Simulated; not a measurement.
# The 1T-NiSe2 bilayer (AA) between two gates, part 2 of 3

How do the bands of the 1T-NiSe2 bilayer (AA) follow a displacement field between two gates?

Plane-wave DFT, PBE-D3(BJ), built-in PAW.

So far. Step 2 (Relaxing the slab): The lattice constant a goes from 3.550 to 3.528 Å.

### 3. Gated layer, displacement field 0, start network

The slab is cut off from its images along the normal. Two sheets of opposite charge stand for the gates, so the stack stays neutral in a displacement field; barriers ahead of the sheets keep electrons from leaking to them. The uncharged case sets the zero.

The cell differs from the one that the last finished run ended in (c 46.183 → 44.881 Å).

The input, input.yaml:

```yaml
crystal:
  lattice:
    - [3.5275728413, 0.0, 0.0]
    - [-1.7637864207, 3.0549676943, 0.0]
    - [0.0, 0.0, 44.8808091206]
  atoms:
    - { symbol: Se, position: [0.6666666667, 0.3333333333, 0.4188872787] }
    - { symbol: Ni, position: [0.0, 0.0, 0.4468813047] }
    - { symbol: Se, position: [0.3333333333, 0.6666666667, 0.4740391862] }
    - { symbol: Se, position: [0.6666666667, 0.3333333333, 0.5259608138] }
    - { symbol: Ni, position: [0.0, 0.0, 0.5531186953] }
    - { symbol: Se, position: [0.3333333333, 0.6666666667, 0.5811127213] }
  periodic: [true, true, false]
  symmetry: { detect: true }
kpoints:
  mp_grid: { grid: [24, 24, 1] }
  band_path:
    path: [[0, 0, 0], [0.5, 0, 0], [0.33333333, 0.33333333, 0], [0, 0, 0]]
    npoints: 16
hamiltonian:
  xc: pbe
  dispersion: d3bj
scf:
  occupations: { method: fermi_dirac, width: 0.02585 }
  convergence: { dr2_threshold: 1.0e-10 }
output:
  forces: true
  eigenvalues: true
  dos: { projected: true, e_range: [-3, 3], de: 0.01 }
  write_potential: true
  write_density: true
  volumetric_format: npy
  elf: true
external_charges:
  - { charge: 0, barrier: 10, axis: 3, height: 29.581, sigma: 0.25 }
  - { charge: 0, barrier: 10, axis: 3, height: 15.3, sigma: 0.25 }
```

Started as:

```
dft run input.yaml --threads 4 --pin off --max-ram 8192MiB --backend cpu --events-out ev --progress --plain --runs-dir out
```

Numbers of over 12 decimals in the logs are rounded to 6 here.

The program printed:

```text
[...]
Crystal: 6 atoms, lattice volume = 483.663 Å³
Basis set: ecut = 420 eV, 9431 PW (Γ), exchange–correlation on 48×48×600 points (8 copies of the dense FFT grid, shifted against one another)
Bands: 60, of which v1, the nominal top of the filled ones, is band 50 counted from 1 (49 counted from 0)
Symmetry: 6 space group operations
k-points: 61 of 576 (time reversal used)
[...]
SCF iter   1: F=—  HF=-33559.321455 eV  |F-HF|=—  |Δ(HF+E_count)|=         —  Δρ=5.35e-3  dr2=1.71e-1  ethr=1.77e-3  ⟨swp⟩=18.5  Hψ=25639  notcnv=0  defer=34
[...]
SCF iter  11: F=-33559.299953 eV  HF=-33559.299953 eV  |F-HF|=8.44e-9  |Δ(HF+E_count)|=   1.92e-9  Δρ=1.62e-7  dr2=6.47e-11  ethr=1.00e-12  ⟨swp⟩=22.8  Hψ=35690  notcnv=0
SCF 1 converged in 11 iterations: F = -33559.299953 eV  dr2 = 6.47e-11
[...]
NSCF: frozen V_eff on 49 k-points
WARN: The output density's exchange-correlation potential varies sharply where the density is thin. Do not read a vacuum level from v_tot or v_xc, or from such a field of the output density. On a cell that repeats whose density bears no net charge and no dipole along the vacuum's axis use v_es (v_loc + v_h of the components); under efield.dipole_correction with no amplitude use v_es + v_field, which holds any externa [...]
SCF converged after 11 iterations
Free energy (F): -33559.299953 eV
[...]
Internal energy: -33559.293486 eV  (E = F + TS)
E sigma→0 (E₀):  -33559.296720 eV
Entropy (-TS):   -0.006467 eV (-1.078 meV/atom)
Fermi energy:    -4.976284 eV
[...]
--- Forces (eV/Å), atoms and charges each counted from 1 ---
  atom   1  Se     0.00000000    -0.00000000     0.00973785
  atom   2  Ni     0.00000000     0.00000000     0.01082941
  atom   3  Se    -0.00000000     0.00000000    -0.01509680
  atom   4  Se     0.00000000    -0.00000000     0.01509712
  atom   5  Ni    -0.00000000    -0.00000000    -0.01082896
  atom   6  Se    -0.00000000     0.00000000    -0.00973394
  external charge   1     0.00000000     0.00000000     0.00847573
  external charge   2     0.00000000     0.00000000    -0.00848021
  max |Σ_I F_I| component, the external charges' with the atoms': 2.09e-7 eV/Å
--- Band table (eV; the first three rows and the last of 61) ---
  k-point 0: bands = [... 46 lower, -5.3727, -5.0110, -5.0110, -4.2921, -3.6869, -3.6869, -3.3280, -3.3280, ... 6 higher]
  k-point 1: bands = [... 46 lower, -5.4041, -5.1227, -5.0329, -4.2220, -3.7964, -3.7047, -3.4273, -3.3314, ... 6 higher]
  k-point 2: bands = [... 46 lower, -5.4941, -5.4026, -5.1017, -4.2888, -3.9049, -3.7514, -3.6840, -3.3395, ... 6 higher]
  k-point 60: bands = [... 46 lower, -6.7827, -6.7827, -6.5453, -6.5453, -4.9688, -4.9688, -3.7004, -3.7004, ... 6 higher]
```

The job ended after 44 s (4 threads of Intel Xeon 6975P-C (Granite Rapids), shared host; peak memory 2 GiB).

This step gave:

```
energy at zero smearing                                                             : -33559.2967 eV
potential beyond the upper barrier and gate, less the barrier, from the Fermi level : 4.976 eV
```

Running mean over a fixed 2.5 Å (it still follows the layers) of the planar mean; beyond a gate it holds the 10 eV model barrier. The electron's electrostatic potential energy less the Fermi level by z:

| z (Å) | electron's electrostatic potential energy less the Fermi level (eV) |
| --- | --- |
| 4 | 15.0 |
| 5 | 15.0 |
| 6 | 15.0 |
| 7 | 15.0 |
| 8 | 15.0 |
| 9 | 15.0 |
| 10 | 15.0 |
| 11 | 15.0 |
| 12 | 15.0 |
| 13 | 15.0 |
| 14 | 14.6 |
| 15 | 11.2 |
| 16 | 7.16 |
| 17 | 3.72 |
| 18 | 0.155 |
| 19 | -5.05 |
| 20 | -7.23 |
| 21 | -5.81 |
| 22 | -2.30 |
| 23 | -2.50 |
| 24 | -6.26 |
| 25 | -7.20 |
| 26 | -4.41 |
| 27 | 0.640 |
| 28 | 4.08 |
| 29 | 7.65 |
| 30 | 11.6 |
| 31 | 14.8 |
| 32 | 15.0 |
| 33 | 15.0 |
| 34 | 15.0 |
| 35 | 15.0 |
| 36 | 15.0 |
| 37 | 15.0 |
| 38 | 15.0 |
| 39 | 15.0 |
| 40 | 15.0 |
| 41 | 15.0 |

The density of states has structure finer than the step of the table below, so its rows give means over 0.1 eV, whole bins alone (the curve runs from -3 to 1.99 eV). Peaks (eV: height): -2.64: 11.0, -2.16: 45.2, -1.83: 22.3, -1.63: 18.4, 0.91: 18.9, 1.14: 12.6, 1.54: 9.04.

The density of states by energy, zero at the Fermi level; means over each step:

energy (eV), density of states (states/eV a cell) and a bar:
```
     -2.9        6.0 #######
     -2.8        5.9 #######
     -2.7        7.1 ########
     -2.6        8.6 ##########
     -2.5        5.8 #######
     -2.4        3.2 ####
     -2.3        6.7 ########
     -2.2       25.4 ##############################
     -2.1       13.1 ###############
     -2.0        8.2 ##########
     -1.9       10.6 ############
     -1.8       10.9 #############
     -1.7        6.4 ########
     -1.6        9.0 ###########
     -1.5        5.6 #######
     -1.4        5.8 #######
     -1.3        7.5 #########
     -1.2        5.6 #######
     -1.1        5.0 ######
     -1.0        4.4 #####
     -0.9        3.5 ####
     -0.8        3.0 ####
     -0.7        2.7 ###
     -0.6        2.2 ###
     -0.5        2.3 ###
     -0.4        2.0 ##
     -0.3        2.3 ###
     -0.2        1.6 ##
     -0.1        1.9 ##
      0.0        3.0 ####
      0.1        4.8 ######
      0.2        4.2 #####
      0.3        4.2 #####
      0.4        3.5 ####
      0.5        3.5 ####
      0.6        3.4 ####
      0.7        2.8 ###
      0.8        3.5 ####
      0.9        7.1 ########
      1.0        4.3 #####
      1.1        8.0 #########
      1.2        4.7 #####
      1.3        5.6 #######
      1.4        7.4 #########
      1.5        4.4 #####
      1.6        7.3 #########
      1.7        0.4 
      1.8        0.0
```

Projected DOS per atom over height of the atomic layer and energy from the Fermi level. Layers: Se Ni Se Se Ni Se from below.

Ten even steps from '_' (0.0 states/eV) to '@' (7.7 states/eV), each cell a mean:
```
____________
____....____
..__....__..
............
............
____________
____________
..________..
____________
____________
____________
____________
____________
....____....
............
__::____::__
..--____--..
__==____==__
__@@____@@__
__..____..__
..::____::..
__::____::__
```
Columns: height of the atomic layer (Å) from 18.8 to 26.1 (not evenly spaced); rows upwards: energy from the Fermi level (eV) from -2.98 to 1.97.

Electronic bands along the path, in eV, zero at the Fermi level:

| point | band 47 | band 48 | band 49 | band 50 | band 51 | band 52 | band 53 | band 54 |
| --- | --- | --- | --- | --- | --- | --- | --- | --- |
| Γ | -0.40 | -0.03 | -0.03 | 0.68 | 1.29 | 1.29 | 1.65 | 1.65 |
| halfway | -1.26 | -1.25 | -0.86 | -0.31 | -0.10 | 1.00 | 1.27 | 1.63 |
| M | -2.20 | -2.03 | -2.01 | -1.28 | 0.56 | 0.89 | 1.15 | 1.67 |
| halfway | -2.01 | -1.83 | -1.65 | -1.34 | 0.30 | 0.50 | 0.95 | 1.46 |
| K | -1.81 | -1.81 | -1.57 | -1.57 | 0.01 | 0.01 | 1.28 | 1.28 |
| halfway | -1.39 | -1.31 | -1.06 | -0.46 | 0.41 | 0.61 | 0.73 | 1.62 |
| Γ | -0.40 | -0.03 | -0.03 | 0.68 | 1.29 | 1.29 | 1.65 | 1.65 |

Valence density in the ca plane at fractional y = 0.000, with atoms of Ni within 0.2 Å of it. It is the smooth field of the valence electrons, not physical close to the nuclei.

Ten steps, logarithmic in the rise over the least value, from '0' (0 e/Å³) to '9' (46 e/Å³), each cell a mean:
```
00000000000000000000014786200000001378620000
00000000000000000000011332100000001134210000
00000000000000000000111111110000001111111000
00000000000000000001111001111000111100011100
00000000000000000001111001111000111100011100
00000000000000000000111001111000011110111100
00000000000000000000011121100000001112110000
00000000000000000000012564100000001256410000
00000000000000000000014997200000001489730000
```
Columns run along c (16.0 Å, from fractional 0.25 to 0.61 of the cell), rows up along a (3.5 Å). Atoms in or near the plane, at fractional coordinates: Ni at (0.45, 0.00), Ni at (0.55, 0.00).

ELF in the ca plane at fractional y = 0.000, with atoms of Ni within 0.2 Å of it. It is the smooth field of the valence electrons, not physical close to the nuclei.

Values, 5 rows by 16 columns, each cell a mean:
```
0.00 0.00 0.00 0.00 0.00 0.01 0.07 0.21 0.33 0.25 0.15 0.08 0.22 0.35 0.23 0.14
0.00 0.00 0.00 0.00 0.00 0.08 0.40 0.58 0.28 0.42 0.45 0.28 0.54 0.24 0.50 0.52
0.00 0.00 0.00 0.00 0.01 0.14 0.59 0.68 0.35 0.52 0.56 0.38 0.64 0.29 0.60 0.68
0.00 0.00 0.00 0.00 0.00 0.05 0.29 0.48 0.25 0.35 0.36 0.21 0.45 0.22 0.41 0.41
0.00 0.00 0.00 0.00 0.00 0.01 0.04 0.17 0.41 0.27 0.11 0.05 0.19 0.45 0.22 0.09
```
Columns run along c (16.0 Å, from fractional 0.25 to 0.61 of the cell), rows up along a (3.5 Å). Atoms in or near the plane, at fractional coordinates: Ni at (0.45, 0.00), Ni at (0.55, 0.00).

Electrostatic potential energy in the ca plane at fractional y = 0.000, with atoms of Ni within 0.2 Å of it. With pseudopotentials it is smooth inside the atoms' cores, unlike the true potential.

Ten even steps from '0' (-58 eV) to '9' (10 eV), each cell a mean:
```
99999999999888888888872001578888887300057888
99999999999888888888876335778888887643477888
99999999999888888887777777777888777777777788
99999999999888888877777777767787777777777778
99999999999888888877667777767777766778776678
99999999999888888887777777777788777777777778
99999999999888888888777656778888877765677888
99999999999888888888874102678888887510267888
99999999999888888888872000578888887300047888
```
Columns run along c (16.0 Å, from fractional 0.25 to 0.61 of the cell; values clipped at the 3rd and 97th percentile), rows up along a (3.5 Å). Atoms in or near the plane, at fractional coordinates: Ni at (0.45, 0.00), Ni at (0.55, 0.00).

There is no gap.

### 4. Gated layer, displacement field 0.905 V/nm

Edit input.yaml of step 3 so:

```diff
@@ -28,3 +28,2 @@
   eigenvalues: true
-  dos: { projected: true, e_range: [-3, 3], de: 0.01 }
   write_potential: true
@@ -32,5 +31,6 @@
   volumetric_format: npy
-  elf: true
 external_charges:
   - { charge: 0, barrier: 10, axis: 3, height: 29.581, sigma: 0.25 }
+  - { charge: -0.005388, axis: 3, height: 31.081, sigma: 0.5 }
   - { charge: 0, barrier: 10, axis: 3, height: 15.3, sigma: 0.25 }
+  - { charge: 0.005388, axis: 3, height: 13.8, sigma: 0.5 }
```

The program printed:

```text
[...]
Crystal: 6 atoms, lattice volume = 483.663 Å³
Basis set: ecut = 420 eV, 9431 PW (Γ), exchange–correlation on 48×48×600 points (8 copies of the dense FFT grid, shifted against one another)
Bands: 60, of which v1, the nominal top of the filled ones, is band 50 counted from 1 (49 counted from 0)
Symmetry: 6 space group operations
k-points: 61 of 576 (time reversal used)
[...]
SCF iter   1: F=—  HF=-33561.535109 eV  |F-HF|=—  |Δ(HF+E_count)|=         —  Δρ=6.17e-2  dr2=1.97e1  ethr=3.10e-3  ⟨swp⟩=18.2  Hψ=25131  notcnv=0  defer=1
[...]
SCF iter  14: F=-33559.298214 eV  HF=-33559.298214 eV  |F-HF|=1.92e-9  |Δ(HF+E_count)|=   2.67e-9  Δρ=6.62e-8  dr2=1.93e-11  ethr=1.00e-12  ⟨swp⟩=23.9  Hψ=35671  notcnv=0
SCF 1 converged in 14 iterations: F = -33559.298214 eV  dr2 = 1.93e-11
[...]
SCF converged after 14 iterations
Free energy (F): -33559.298214 eV
[...]
Internal energy: -33559.291747 eV  (E = F + TS)
E sigma→0 (E₀):  -33559.294980 eV
Entropy (-TS):   -0.006467 eV (-1.078 meV/atom)
Fermi energy:    -4.976762 eV
[...]
--- Forces (eV/Å), atoms and charges each counted from 1 ---
  atom   1  Se     0.00000000    -0.00000000     0.00727184
  atom   2  Ni     0.00000000     0.00000000     0.01031365
  atom   3  Se    -0.00000000     0.00000000    -0.01186075
  atom   4  Se     0.00000000    -0.00000000     0.01832271
  atom   5  Ni    -0.00000000     0.00000000    -0.01130663
  atom   6  Se    -0.00000000     0.00000000    -0.01177858
  external charge   1     0.00000000     0.00000000     0.00801194
  external charge   2     0.00000000     0.00000000    -0.00024392
  external charge   3     0.00000000     0.00000000    -0.00897399
  external charge   4     0.00000000     0.00000000     0.00024350
  max |Σ_I F_I| component, the external charges' with the atoms': 2.36e-7 eV/Å
--- Band table (eV; the first three rows and the last of 61) ---
  k-point 0: bands = [... 46 lower, -5.3732, -5.0115, -5.0115, -4.2926, -3.6874, -3.6874, -3.3284, -3.3284, ... 6 higher]
  k-point 1: bands = [... 46 lower, -5.4046, -5.1232, -5.0334, -4.2225, -3.7969, -3.7052, -3.4278, -3.3318, ... 6 higher]
  k-point 2: bands = [... 46 lower, -5.4946, -5.4030, -5.1022, -4.2893, -3.9054, -3.7519, -3.6844, -3.3399, ... 6 higher]
  k-point 60: bands = [... 46 lower, -6.7834, -6.7830, -6.5478, -6.5436, -4.9709, -4.9678, -3.7023, -3.6995, ... 6 higher]
```

Wall time 52 s (4 threads); peak memory 1.7 GiB; 3.4 min of CPU time.

Numbers from this step:

```yaml
energy_at_zero_smearing: -33559.2950 eV
potential_beyond_the_upper_barrier_and_gate_less_the_barrier_from_the_fermi_level: 5.325 eV
```

The electronic bands at the labelled points (eV, zero at the Fermi level):

| point | band 47 | band 48 | band 49 | band 50 | band 51 | band 52 | band 53 | band 54 |
| --- | --- | --- | --- | --- | --- | --- | --- | --- |
| Γ | -0.40 | -0.03 | -0.03 | 0.68 | 1.29 | 1.29 | 1.65 | 1.65 |
| halfway | -1.26 | -1.25 | -0.86 | -0.31 | -0.10 | 1.00 | 1.27 | 1.63 |
| M | -2.20 | -2.03 | -2.01 | -1.28 | 0.56 | 0.89 | 1.15 | 1.67 |
| halfway | -2.01 | -1.83 | -1.65 | -1.34 | 0.30 | 0.50 | 0.95 | 1.46 |
| K | -1.81 | -1.81 | -1.57 | -1.57 | 0.01 | 0.01 | 1.27 | 1.28 |
| halfway | -1.39 | -1.31 | -1.06 | -0.46 | 0.41 | 0.61 | 0.73 | 1.62 |
| Γ | -0.40 | -0.03 | -0.03 | 0.68 | 1.29 | 1.29 | 1.65 | 1.65 |

There is no gap.

Of the bands kept, 2 cross the Fermi level on this path.

### 5. Gated layer, displacement field 1.81 V/nm

Edit input.yaml of step 4 so:

```diff
@@ -33,4 +33,4 @@
   - { charge: 0, barrier: 10, axis: 3, height: 29.581, sigma: 0.25 }
-  - { charge: -0.005388, axis: 3, height: 31.081, sigma: 0.5 }
+  - { charge: -0.010777, axis: 3, height: 31.081, sigma: 0.5 }
   - { charge: 0, barrier: 10, axis: 3, height: 15.3, sigma: 0.25 }
-  - { charge: 0.005388, axis: 3, height: 13.8, sigma: 0.5 }
+  - { charge: 0.010777, axis: 3, height: 13.8, sigma: 0.5 }
```

The program printed:

```text
[...]
Crystal: 6 atoms, lattice volume = 483.663 Å³
Basis set: ecut = 420 eV, 9431 PW (Γ), exchange–correlation on 48×48×600 points (8 copies of the dense FFT grid, shifted against one another)
Bands: 60, of which v1, the nominal top of the filled ones, is band 50 counted from 1 (49 counted from 0)
Symmetry: 6 space group operations
k-points: 61 of 576 (time reversal used)
[...]
--- Band table (eV; the first three rows and the last of 61) ---
  k-point 0: bands = [... 46 lower, -5.3747, -5.0129, -5.0129, -4.2941, -3.6889, -3.6889, -3.3298, -3.3298, ... 6 higher]
  k-point 1: bands = [... 46 lower, -5.4061, -5.1245, -5.0348, -4.2240, -3.7984, -3.7066, -3.4291, -3.3332, ... 6 higher]
  k-point 2: bands = [... 46 lower, -5.4961, -5.4043, -5.1036, -4.2908, -3.9069, -3.7534, -3.6858, -3.3413, ... 6 higher]
  k-point 60: bands = [... 46 lower, -6.7850, -6.7844, -6.5513, -6.5429, -4.9739, -4.9677, -3.7050, -3.6995, ... 6 higher]
[key lines of the parts left out:]
SCF converged after 14 iterations
Free energy (F): -33559.292995 eV
Fermi energy:    -4.978189 eV
```

Elapsed: 46 s, on 4 threads; peak memory 1.7 GiB.

The electronic bands at the labelled points (eV, zero at the Fermi level):

| point | band 47 | band 48 | band 49 | band 50 | band 51 | band 52 | band 53 | band 54 |
| --- | --- | --- | --- | --- | --- | --- | --- | --- |
| Γ | -0.40 | -0.03 | -0.03 | 0.68 | 1.29 | 1.29 | 1.65 | 1.65 |
| halfway | -1.26 | -1.25 | -0.86 | -0.31 | -0.10 | 1.00 | 1.27 | 1.63 |
| M | -2.20 | -2.03 | -2.01 | -1.28 | 0.56 | 0.89 | 1.15 | 1.67 |
| halfway | -2.01 | -1.83 | -1.65 | -1.34 | 0.30 | 0.50 | 0.95 | 1.46 |
| K | -1.81 | -1.81 | -1.57 | -1.56 | 0.00 | 0.01 | 1.27 | 1.28 |
| halfway | -1.39 | -1.31 | -1.06 | -0.46 | 0.41 | 0.61 | 0.73 | 1.62 |
| Γ | -0.40 | -0.03 | -0.03 | 0.68 | 1.29 | 1.29 | 1.65 | 1.65 |

There is no gap.

Of the bands kept, 2 cross the Fermi level on this path.

### 6. Gated layer, displacement field 2.71 V/nm

Edit input.yaml of step 5 so:

```diff
@@ -33,4 +33,4 @@
   - { charge: 0, barrier: 10, axis: 3, height: 29.581, sigma: 0.25 }
-  - { charge: -0.010777, axis: 3, height: 31.081, sigma: 0.5 }
+  - { charge: -0.016165, axis: 3, height: 31.081, sigma: 0.5 }
   - { charge: 0, barrier: 10, axis: 3, height: 15.3, sigma: 0.25 }
-  - { charge: 0.010777, axis: 3, height: 13.8, sigma: 0.5 }
+  - { charge: 0.016165, axis: 3, height: 13.8, sigma: 0.5 }
```

The program printed:

```text
[...]
Crystal: 6 atoms, lattice volume = 483.663 Å³
Basis set: ecut = 420 eV, 9431 PW (Γ), exchange–correlation on 48×48×600 points (8 copies of the dense FFT grid, shifted against one another)
Bands: 60, of which v1, the nominal top of the filled ones, is band 50 counted from 1 (49 counted from 0)
Symmetry: 6 space group operations
k-points: 61 of 576 (time reversal used)
[...]
--- Band table (eV; the first three rows and the last of 61) ---
  k-point 0: bands = [... 46 lower, -5.3772, -5.0151, -5.0151, -4.2966, -3.6914, -3.6914, -3.3320, -3.3320, ... 6 higher]
  k-point 1: bands = [... 46 lower, -5.4086, -5.1268, -5.0370, -4.2265, -3.8008, -3.7091, -3.4313, -3.3354, ... 6 higher]
  k-point 2: bands = [... 46 lower, -5.4985, -5.4064, -5.1059, -4.2932, -3.9094, -3.7558, -3.6880, -3.3435, ... 6 higher]
  k-point 60: bands = [... 46 lower, -6.7876, -6.7867, -6.5556, -6.5430, -4.9778, -4.9685, -3.7087, -3.7004, ... 6 higher]
[key lines of the parts left out:]
SCF converged after 14 iterations
Free energy (F): -33559.284299 eV
Fermi energy:    -4.980557 eV
```

Elapsed: 47 s, on 4 threads; peak memory 1.7 GiB.

Electronic bands along the path, in eV, zero at the Fermi level:

(Unchanged from step 5.)

There is no gap.

Of the bands kept, 2 cross the Fermi level on this path.

[end of part 2 of 3]

[Logs are printed without paths, hosts, clocks, repeated set-up lines and the standing remarks that a program may print on its own settings, such as how far it seeks lower states.]

[Hosts, paths, dates, database ids (printed as entryN), source tags and the programs' standing remarks are cut or masked in the printed files.]

[Maps of the electrostatic potential energy from the program leave out the sawtooth potential of an applied field or a dipole correction, so their vacuum need not be flat; planar profiles and work functions include it.]
